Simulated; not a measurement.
# What other settings do to the phonons of TiSi (model cell, started as layered BN type), part 2 of 2

Wanted: the effect of changed and faulty phonon settings on TiSi (model cell, started as layered BN type).

DFT PBEsol, scalar-relativistic, plane waves, PAW.

So far, highest frequency on the path or at a solved wavevector (cm⁻¹): step 3 (the dispersion) 448.

The structure was built from a prototype and need not be the compound's stable phase.

## 5. Test: Fermi-Dirac smearing 0.025 eV

The change under test: Fermi-Dirac smearing 0.025 eV. Smearing changes how the states near the Fermi level or the gap screen a displacement. Against the base run the input also has a 2×2×2 q mesh.

Contents of input.yaml:

```yaml
crystal:
  lattice:
    - [4.3456968558, 0.0, 0.0]
    - [-2.1728484279, 3.7634838742, 0.0]
    - [0.0, 0.0, 4.9033771216]
  atoms:
    - { symbol: Ti, position: [0.3333333333, 0.6666666667, 0.25] }
    - { symbol: Ti, position: [0.6666666667, 0.3333333333, 0.75] }
    - { symbol: Si, position: [0.6666666667, 0.3333333333, 0.25] }
    - { symbol: Si, position: [0.3333333333, 0.6666666667, 0.75] }
kpoints:
  mp_grid: { grid: [12, 12, 8] }
hamiltonian:
  xc: pbesol
scf:
  occupations: { method: fermi_dirac, width: 0.025 }
output:
  eigenvalues: true
phonons:
  method: dfpt
  qmesh: [2, 2, 2]
  temperatures: { t_max: 1000, t_step: 50 }
  qpath:
    path:
      - [[0.0, 0.0, 0.0], [0.5, 0.0, 0.0], [0.33333333, 0.33333333, 0.0], [0.0, 0.0, 0.0], [0.0, 0.0, 0.5], [0.5, 0.0, 0.5], [0.33333333, 0.33333333, 0.5], [0.0, 0.0, 0.5]]
      - [[0.5, 0.0, 0.5], [0.5, 0.0, 0.0]]
      - [[0.33333333, 0.33333333, 0.5], [0.33333333, 0.33333333, 0.0]]
    npoints: 10
```

Launch:

```console
dft run input.yaml --threads 4 --pin off --max-ram 7168MiB --backend cpu --events-out ev --progress --plain --runs-dir out
```

Numbers of over 12 decimals in the logs are rounded to 6 here.

What it wrote:

```text
[...]
Crystal: 4 atoms, lattice volume = 80.195 Å³
Basis set: ecut = 420 eV, 1547 PW (Γ), exchange–correlation on 60×60×72 points (8 copies of the dense FFT grid, shifted against one another)
Bands: 20, of which v1, the nominal top of the filled ones, is band 16 counted from 1 (15 counted from 0)
Symmetry: 24 space group operations
k-points: 95 of 1152
[...]
SCF iter   1: F=—  HF=-6191.039981 eV  |F-HF|=—  |Δ(HF+E_count)|=         —  Δρ=7.38e-3  dr2=3.61e-2  ethr=1.77e-3  ⟨swp⟩=6.0  Hψ=9403  notcnv=0
[...]
SCF iter  10: F=-6191.028038 eV  HF=-6191.028038 eV  |F-HF|=1.82e-12  |Δ(HF+E_count)|=  1.73e-11  Δρ=6.86e-8  dr2=4.30e-12  ethr=1.00e-12  ⟨swp⟩=5.3  Hψ=7788  notcnv=0
SCF 1 converged in 10 iterations: F = -6191.028038 eV  dr2 = 4.30e-12
[...]
SCF iter   7: F=-6191.028038 eV  HF=-6191.028038 eV  |F-HF|=1.82e-12  |Δ(HF+E_count)|=  1.82e-12  Δρ=4.56e-9  dr2=1.85e-14  ethr=1.00e-12  ⟨swp⟩=1.0  Hψ=4180  notcnv=0
SCF 2 converged in 7 iterations: F = -6191.028038 eV  dr2 = 1.85e-14
[...]
SCF converged after 10 iterations
Free energy (F): -6191.028038 eV
[...]
Internal energy: -6191.026461 eV  (E = F + TS)
E sigma→0 (E₀):  -6191.027250 eV
Entropy (-TS):   -0.001577 eV (-0.394 meV/atom)
Fermi energy:    7.897395 eV
[...]
--- Band table (eV; the first three rows and the last of 95) ---
  k-point 0: bands = [... 12 lower, 6.3170, 6.8002, 6.8002, 8.1145, 8.1145, 8.7271, 9.8734, 9.8734]
  k-point 1: bands = [... 12 lower, 6.2879, 6.6806, 6.6806, 8.3126, 8.3126, 8.4836, 9.9269, 9.9269]
  k-point 2: bands = [... 12 lower, 6.2244, 6.4621, 6.4621, 7.8382, 8.7526, 8.7526, 10.0107, 10.0107]
  k-point 94: bands = [... 12 lower, 5.8906, 5.8906, 7.3233, 7.3233, 8.3954, 8.3954, 9.8235, 9.8235]
[...]
ASR residual: 1.106e-4 → 0.000e0 eV/Å²; symmetrization residual: 6.531e-6 eV/Å²
  ASR residual per site (eV/Å²): 1.11e-4 1.11e-4 3.36e-6 3.36e-6
[...]
--- Phonons (arbitrary-q DFPT): 4 irreducible q on the 2×2×2 mesh ---
[...]
interpolated dispersion: 93 rows × 12 modes
[...]
```

Wall time 2.2 min (4 threads of Arm Neoverse V2, shared host); peak memory 1.2 GiB.

Numbers from this step:

* sum-rule residual before enforcement: 1.11e-4 eV/Å²
* lowest frequency on the path: -21.67 cm⁻¹
* highest frequency on the path or at a solved wavevector: 447.4 cm⁻¹
* highest optical mode at the zone centre (no LO-TO term): 442.5 cm⁻¹
* lowest optical zone-centre mode: 114.5 cm⁻¹
* lowest mode on the q mesh (acoustic modes at Γ apart): -21.67 cm⁻¹

Frequencies (cm⁻¹) solved at each irreducible wavevector; negative means imaginary. Frequencies by wavevector, by row:

```csv
q in reciprocal lattice units,star,mode 1,mode 2,mode 3,mode 4,mode 10,mode 11,mode 12
0 0 0,1,0,0,0,114.5,358.9,432.7,442.5
0 0 -0.5,1,94,94,94,94,347.1,358,358
0 -0.5 0,3,-21.7,73.9,102.8,153,375.4,439.3,447.4
0 -0.5 -0.5,3,86.3,86.3,200.7,200.7,360.5,362.4,362.4
```

Patterns of degenerate modes are one choice out of their space. The modes at Γ (shares of kinetic energy by element, %):

```csv
mode,frequency (cm⁻¹),symmetry,Ti %,Si %
1,0.0,acoustic,63,37
2,0.0,acoustic,63,37
3,0.0,acoustic,63,37
4,114.5,B1g,65,35
5,163.7,E2g,66,34
6,163.7,E2g,66,34
7,334.8,E2g,34,66
8,334.8,E2g,34,66
9,358.9,E1u,37,63
10,358.9,E1u,37,63
11,432.7,A2u,37,63
12,442.5,B1g,35,65
```

With Fermi-Dirac smearing 0.025 eV the modes at Γ move by up to 2.1 cm⁻¹.

## 6. Test: a typed displacement of 0.01 Å

The change under test: a typed displacement of 0.01 Å. A short step drowns in force noise and a long one picks up anharmonic terms. Against the base run the input also has finite displacements, to which this key belongs, in place of linear response, in the unit cell.

input.yaml, the sections that differ from step 5:

```yaml
scf:
  occupations: { method: methfessel_paxton, width: 0.2 }
phonons:
  method: fd
  supercell: [1, 1, 1]
  amplitude: 0.01
# crystal, kpoints, hamiltonian, output: as in step 5
```

What it wrote:

```text
[...]
Crystal: 4 atoms, lattice volume = 80.195 Å³
Basis set: ecut = 420 eV, 1547 PW (Γ), exchange–correlation on 60×60×72 points (8 copies of the dense FFT grid, shifted against one another)
Bands: 20, of which v1, the nominal top of the filled ones, is band 16 counted from 1 (15 counted from 0)
Symmetry: 24 space group operations
k-points: 95 of 1152
[...]
SCF iter   1: F=—  HF=-6191.038171 eV  |F-HF|=—  |Δ(HF+E_count)|=         —  Δρ=7.45e-3  dr2=3.69e-2  ethr=1.77e-3  ⟨swp⟩=5.0  Hψ=8743  notcnv=0
[...]
SCF iter   8: F=-6191.025952 eV  HF=-6191.025952 eV  |F-HF|=2.49e-10  |Δ(HF+E_count)|=   3.30e-9  S|Δr|=    0.00e0  Δρ=9.38e-7  dr2=7.56e-10  ethr=3.13e-12  ⟨swp⟩=3.3  Hψ=7879  notcnv=0
SCF 1 converged in 8 iterations: F = -6191.025952 eV  dr2 = 7.56e-10
[...]
Symmetry: 2 space group operations
k-points: 370 of 1152 (time reversal used)
[...]
SCF iter   8: F=-6191.025495 eV  HF=-6191.025495 eV  |F-HF|=9.09e-13  |Δ(HF+E_count)|=  6.09e-11  S|Δr|=    0.00e0  Δρ=1.50e-7  dr2=2.35e-11  ethr=1.00e-12  ⟨swp⟩=4.1  Hψ=25475  notcnv=0
SCF 2 converged in 8 iterations: F = -6191.025495 eV  dr2 = 2.35e-11
Symmetry: 6 space group operations
k-points: 131 of 1152 (time reversal used)
[...]
SCF iter   8: F=-6191.025307 eV  HF=-6191.025307 eV  |F-HF|=3.82e-11  |Δ(HF+E_count)|=  8.48e-10  S|Δr|=    0.00e0  Δρ=2.12e-7  dr2=3.89e-11  ethr=1.00e-12  ⟨swp⟩=3.7  Hψ=10225  notcnv=0
SCF 3 converged in 8 iterations: F = -6191.025307 eV  dr2 = 3.89e-11
[...]
SCF iter   8: F=-6191.025527 eV  HF=-6191.025527 eV  |F-HF|=0.00e0  |Δ(HF+E_count)|=  1.73e-11  S|Δr|=    0.00e0  Δρ=1.13e-7  dr2=1.34e-11  ethr=1.00e-12  ⟨swp⟩=4.0  Hψ=25763  notcnv=0
SCF 4 converged in 8 iterations: F = -6191.025527 eV  dr2 = 1.34e-11
[...]
SCF iter   8: F=-6191.025311 eV  HF=-6191.025311 eV  |F-HF|=1.09e-11  |Δ(HF+E_count)|=  1.09e-11  S|Δr|=    0.00e0  Δρ=1.39e-7  dr2=2.27e-11  ethr=1.00e-12  ⟨swp⟩=4.0  Hψ=8430  notcnv=0
SCF 5 converged in 8 iterations: F = -6191.025311 eV  dr2 = 2.27e-11
SCF converged after 8 iterations
[...]
Free energy (F): -6191.025952 eV
[...]
Internal energy: -6191.031068 eV  (E = F + TS)
E sigma→0 (E₀):  -6191.027231 eV
Entropy (-TS):   0.005117 eV (1.279 meV/atom)
Fermi energy:    7.901999 eV
[...]
--- Band table (eV; the first three rows and the last of 95) ---
  k-point 0: bands = [... 12 lower, 6.3168, 6.7998, 6.7998, 8.1143, 8.1143, 8.7270, 9.8731, 9.8731]
  k-point 1: bands = [... 12 lower, 6.2876, 6.6803, 6.6803, 8.3124, 8.3124, 8.4836, 9.9265, 9.9265]
  k-point 2: bands = [... 12 lower, 6.2242, 6.4618, 6.4618, 7.8383, 8.7523, 8.7523, 10.0103, 10.0103]
  k-point 94: bands = [... 12 lower, 5.8905, 5.8905, 7.3233, 7.3233, 8.3947, 8.3947, 9.8227, 9.8227]
--- Phonons: 4 displaced members + reference (amplitude 0.01 Å, Σ member SCF iterations 32) ---
  symmetry images taken by strict's conditions (phonons.symmetry_images: auto; settled by no image being taken that strict refuses)
  ASR residual: 5.675e-4 → 0.000e0 eV/Å²; symmetrization residual: 1.257e-4 eV/Å²
  largest component of a force at the reference: 3.7e-17 eV/Å
  ASR residual per site (eV/Å²): 5.67e-4 5.67e-4 2.06e-4 2.06e-4
[...]
zero-point energy: 0.194876 eV/cell   skipped modes (ω ≤ 0): 3   left out of the sums: 7.51e-5 of the cell's modes: C_V's classical limit lies that fraction below 3 k_B per atom; for a crystal, a wire or a layer, F and S can be off by more, and a phonons.interpolated_qmesh denser along its periods is the remedy for the sampling
```

It took 34 s on 4 threads; peak memory 0.8 GiB; 2.2 min of CPU time.

This step gave:

* sum-rule residual before enforcement: 5.67e-4 eV/Å²
* highest optical mode at the zone centre (no LO-TO term): 442.8 cm⁻¹
* lowest optical zone-centre mode: 114.8 cm⁻¹

Patterns of degenerate modes are one choice out of their space. Modes at Γ, with each element's share of the kinetic energy:

| mode | frequency (cm⁻¹) | symmetry | Ti % | Si % |
| --- | --- | --- | --- | --- |
| 1 | 0.0 | acoustic | 63 | 37 |
| 2 | 0.0 | acoustic | 63 | 37 |
| 3 | 0.0 | acoustic | 63 | 37 |
| 4 | 114.8 | B1g | 65 | 35 |
| 5 | 164.1 | E2g | 66 | 34 |
| 6 | 164.1 | E2g | 66 | 34 |
| 7 | 335.2 | E2g | 34 | 66 |
| 8 | 335.2 | E2g | 34 | 66 |
| 9 | 359.3 | E1u | 37 | 63 |
| 10 | 359.3 | E1u | 37 | 63 |
| 11 | 430.6 | A2u | 37 | 63 |
| 12 | 442.8 | B1g | 35 | 65 |

With finite displacements and a typed displacement of 0.01 Å in place of linear response, the modes at Γ move by up to 0.1 cm⁻¹.

## 7. Results

| Item | Value |
| --- | --- |
| highest optical mode at the zone centre (no LO-TO term), base | 443 cm⁻¹ |
| lowest optical zone-centre mode, base | 115 cm⁻¹ |
| highest optical mode at the zone centre (no LO-TO term), Fermi-Dirac smearing 0.025 eV | 443 cm⁻¹ |
| lowest optical zone-centre mode, Fermi-Dirac smearing 0.025 eV | 114 cm⁻¹ |
| highest optical mode at the zone centre (no LO-TO term), a typed displacement of 0.01 Å | 443 cm⁻¹ |
| lowest optical zone-centre mode, a typed displacement of 0.01 Å | 115 cm⁻¹ |

What this shows: Of the tests that ran, the largest move (2.1 cm⁻¹) comes with Fermi-Dirac smearing 0.025 eV. With a supercell key the run was refused at the start: a supercell asked of linear response. With Fermi-Dirac smearing 0.025 eV the modes at Γ move by up to 2.1 cm⁻¹. With finite displacements and a typed displacement of 0.01 Å in place of linear response, the modes at Γ move by up to 0.1 cm⁻¹. The base run itself has imaginary modes: it ran to its end, but the structure is not a minimum. With no gap, or one that is small against the smearing, the frequencies hang on the k mesh and the smearing, most of all near Kohn anomalies. A phonon run warned that its eigensolver left some bands unconverged in a pass. The starting cell was built on a prototype and not taken from a measurement, so the phase need not exist. These are harmonic frequencies at zero temperature: anharmonic shifts, linewidths and thermal expansion are left out.

[Logs are printed without paths, hosts, clocks, repeated set-up lines and the standing remarks that a program may print on its own settings, such as how far it seeks lower states.]

[Hosts, paths, dates, database ids (printed as entryN), source tags and the programs' standing remarks are cut or masked in the printed files.]
